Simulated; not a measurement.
# What other settings do to the phonons of (TiN)2(TiC)2 [001] superlattice, started as rocksalt type, part 2 of 2

Which inputs matter for the phonons of (TiN)2(TiC)2 [001] superlattice, started as rocksalt type, and which break the run?

DFT LDA, scalar-relativistic, plane waves, PAW.

So far. Step 2 (Modes at Γ): Before it was imposed, the acoustic sum rule was missed by 2.5e-5 eV/Å². Small misses are needed for a sound result but don't prove that mesh and cutoff are converged. The lowest optical mode is real, 199 cm⁻¹.

The structure was built from a prototype and need not be the compound's stable phase.

### Step 4. Test: Gaussian smearing 0.3 eV

The change under test: Gaussian smearing 0.3 eV. Smearing changes how the states near the Fermi level or the gap screen a displacement. Against the base run the input also has a 2×2×1 q mesh.

Contents of input.yaml:

```yaml
crystal:
  lattice:
    - [2.1059661234, 2.1059661234, 0.0]
    - [-2.1059661234, 2.1059661234, 0.0]
    - [0.0, 0.0, 8.4509059712]
  atoms:
    - { symbol: C, position: [0.5, 0.5, 0.4973103137] }
    - { symbol: C, position: [0.0, 0.0, 0.7526896863] }
    - { symbol: "N", position: [0.5, 0.5, 0.0023138956] }
    - { symbol: "N", position: [0.0, 0.0, 0.2476861044] }
    - { symbol: Ti, position: [0.0, 0.0, -0.0040174975] }
    - { symbol: Ti, position: [0.5, 0.5, 0.2540174975] }
    - { symbol: Ti, position: [0.0, 0.0, 0.5004900959] }
    - { symbol: Ti, position: [0.5, 0.5, 0.7495099041] }
kpoints:
  mp_grid: { grid: [12, 12, 4] }
hamiltonian:
  xc: lda
scf:
  occupations: { method: gaussian, width: 0.3 }
output:
  eigenvalues: true
phonons:
  method: dfpt
  qmesh: [2, 2, 1]
  temperatures: { t_max: 1000, t_step: 50 }
  qpath:
    path:
      - [[0.0, 0.0, 0.0], [0.0, 0.5, 0.0], [0.5, 0.5, 0.0], [0.0, 0.0, 0.0], [0.0, 0.0, 0.5], [0.0, 0.5, 0.5], [0.5, 0.5, 0.5], [0.0, 0.0, 0.5]]
      - [[0.0, 0.5, 0.0], [0.0, 0.5, 0.5]]
      - [[0.5, 0.5, 0.0], [0.5, 0.5, 0.5]]
    npoints: 10
```

Run with:

```bash
$ dft run input.yaml --threads 8 --pin off --max-ram 14336MiB --backend cpu --events-out ev --progress --plain --runs-dir out
```

Numbers of over 12 decimals in the logs are rounded to 6 here.

The program printed:

```text
[...]
Crystal: 8 atoms, lattice volume = 74.961 Å³
Basis set: ecut = 420 eV, 1401 PW (Γ), exchange–correlation on 40×40×120 points (8 copies of the dense FFT grid, shifted against one another)
Bands: 41, of which v1, the nominal top of the filled ones, is band 33 counted from 1 (32 counted from 0)
Symmetry: 16 space group operations
k-points: 84 of 576
[...]
SCF iter   1: F=—  HF=-11047.000392 eV  |F-HF|=—  |Δ(HF+E_count)|=         —  Δρ=1.19e-2  dr2=1.41e-1  ethr=1.77e-3  ⟨swp⟩=5.2  Hψ=27651  notcnv=0
automatic band count: the SCF goes on with 49 bands, as 41 were too few: they end inside the smearing window of the response
[...]
SCF iter   2: F=—  HF=-11046.982069 eV  |F-HF|=—  |Δ(HF+E_count)|=   1.83e-2  Δρ=6.20e-3  dr2=4.35e-2  ethr=2.13e-4  ⟨swp⟩=1.0  Hψ=4788  notcnv=0
[...]
SCF iter  10: F=-11046.975027 eV  HF=-11046.975027 eV  |F-HF|=0.00e0  |Δ(HF+E_count)|=  7.28e-12  Δρ=3.83e-8  dr2=9.70e-13  ethr=1.00e-12  ⟨swp⟩=9.1  Hψ=16931  notcnv=0
SCF 1 converged in 10 iterations: F = -11046.975027 eV  dr2 = 9.70e-13
[...]
SCF converged after 10 iterations
Free energy (F): -11046.975027 eV
[...]
Internal energy: -11046.874283 eV  (E = F + TS)
E sigma→0 (E₀):  -11046.924655 eV
Entropy (-TS):   -0.100743 eV (-12.593 meV/atom)
Fermi energy:    16.581212 eV
[...]
--- Band table (eV; the first three rows and the last of 84) ---
  k-point 0: bands = [... 29 lower, 15.1020, 15.8234, 15.8234, 16.3073, 16.4716, 16.5520, 16.5520, 16.5814, ... 12 higher]
  k-point 1: bands = [... 29 lower, 15.2455, 15.4633, 15.7672, 15.7672, 16.1465, 16.1465, 16.3648, 17.1695, ... 12 higher]
  k-point 2: bands = [... 29 lower, 14.3095, 15.6897, 15.6897, 15.7542, 16.0307, 16.0307, 16.1917, 17.5595, ... 12 higher]
  k-point 83: bands = [... 29 lower, 13.1469, 14.2930, 14.2930, 15.8131, 15.8131, 17.1743, 17.1743, 19.2277, ... 12 higher]
[...]
ASR residual: 1.439e-5 → 0.000e0 eV/Å²; symmetrization residual: 2.538e-6 eV/Å²
[...]
--- Phonons (arbitrary-q DFPT): 3 irreducible q on the 2×2×1 mesh ---
[...]
interpolated dispersion: 93 rows × 24 modes
[...]
zero-point energy: 0.656071 eV/cell   skipped modes (ω ≤ 0): 3   left out of the sums: 3.23e-5 of the cell's modes: C_V's classical limit lies that fraction below 3 k_B per atom; for a crystal, a wire or a layer, F and S can be off by more, and a phonons.interpolated_qmesh denser along its periods is the remedy for the sampling
```

Run time: 2.9 min. Hardware: 8 threads of Arm Neoverse V2, shared host; peak memory 2.4 GiB.

This step gave:

```
sum-rule residual before enforcement                          : 1.44e-5 eV/Å²
highest optical mode at the zone centre (no LO-TO term)       : 651.7 cm⁻¹
lowest optical zone-centre mode                               : 200.6 cm⁻¹
lowest mode on the q mesh (acoustic modes at Γ apart)         : 194.2 cm⁻¹
highest frequency at a solved wavevector (no LO-TO term at Γ) : 737.4 cm⁻¹
```

Frequencies (cm⁻¹) solved at each irreducible wavevector; negative means imaginary. Frequencies by wavevector, by row:

| q in reciprocal lattice units | star | mode 1 | mode 2 | mode 3 | mode 4 | mode 22 | mode 23 | mode 24 |
| --- | --- | --- | --- | --- | --- | --- | --- | --- |
| 0 0 0 | 1 | 0 | 0 | 0 | 200.6 | 633.6 | 633.6 | 651.7 |
| 0 -0.5 0 | 2 | 194.2 | 194.2 | 234.8 | 234.8 | 649.9 | 737.4 | 737.4 |
| -0.5 -0.5 0 | 1 | 287.9 | 287.9 | 293.9 | 293.9 | 651 | 652.5 | 652.5 |

Patterns of degenerate modes are one choice out of their space. The modes at Γ (shares of kinetic energy by element, %):

| mode | frequency (cm⁻¹) | symmetry | C % | N % | Ti % |
| --- | --- | --- | --- | --- | --- |
| 1 | 0.0 | acoustic | 10 | 12 | 79 |
| 2 | 0.0 | acoustic | 10 | 12 | 79 |
| 3 | 0.0 | acoustic | 10 | 12 | 79 |
| 4 | 200.6 | Eg | 5 | 8 | 87 |
| 5 | 200.6 | Eg | 5 | 8 | 87 |
| 6 | 217.6 | Eu | 7 | 7 | 87 |
| 7 | 217.6 | Eu | 7 | 7 | 87 |
| 8 | 275.7 | A1g | 2 | 1 | 97 |
| 9 | 298.5 | A2u | 0 | 3 | 97 |
| 10 | 298.7 | Eg | 3 | 1 | 96 |
| 11 | 298.7 | Eg | 3 | 1 | 96 |
| 12 | 368.6 | A1g | 0 | 0 | 100 |
| 13 | 490.7 | Eu | 0 | 82 | 18 |
| 14 | 490.7 | Eu | 0 | 82 | 18 |
| 15 | 514.2 | Eg | 0 | 91 | 9 |
| 16 | 514.2 | Eg | 0 | 91 | 9 |
| 17 | 555.9 | A2u | 7 | 71 | 21 |
| 18 | 565.5 | A1g | 2 | 97 | 1 |
| 19 | 610.1 | Eg | 92 | 0 | 8 |
| 20 | 610.1 | Eg | 92 | 0 | 8 |
| 21 | 613.3 | A2u | 83 | 14 | 3 |
| 22 | 633.6 | Eu | 83 | 0 | 17 |
| 23 | 633.6 | Eu | 83 | 0 | 17 |
| 24 | 651.7 | A1g | 96 | 2 | 2 |

With Gaussian smearing 0.3 eV the modes at Γ move by up to 8.6 cm⁻¹.

### Step 5. Summary of results

| Item | Value |
| --- | --- |
| highest optical mode at the zone centre (no LO-TO term), base | 655 cm⁻¹ |
| lowest optical zone-centre mode, base | 199 cm⁻¹ |
| highest optical mode at the zone centre (no LO-TO term), Gaussian smearing 0.3 eV | 652 cm⁻¹ |
| lowest optical zone-centre mode, Gaussian smearing 0.3 eV | 201 cm⁻¹ |

**Reading.** Of the tests that ran, the largest move (199.7 cm⁻¹) comes with a larger cell. With a larger cell the modes at Γ move by up to 199.7 cm⁻¹, and the result is not to be trusted. With Gaussian smearing 0.3 eV the modes at Γ move by up to 8.6 cm⁻¹. With no gap, or one that is small against the smearing, the frequencies hang on the k mesh and the smearing, most of all near Kohn anomalies. The starting cell was built on a prototype and not taken from a measurement, so the phase need not exist. These are harmonic frequencies at zero temperature: anharmonic shifts, linewidths and thermal expansion are left out.

[Logs are printed without paths, hosts, clocks, repeated set-up lines and the standing remarks that a program may print on its own settings, such as how far it seeks lower states.]

[Hosts, paths, dates, database ids (printed as entryN), source tags and the programs' standing remarks are cut or masked in the printed files.]
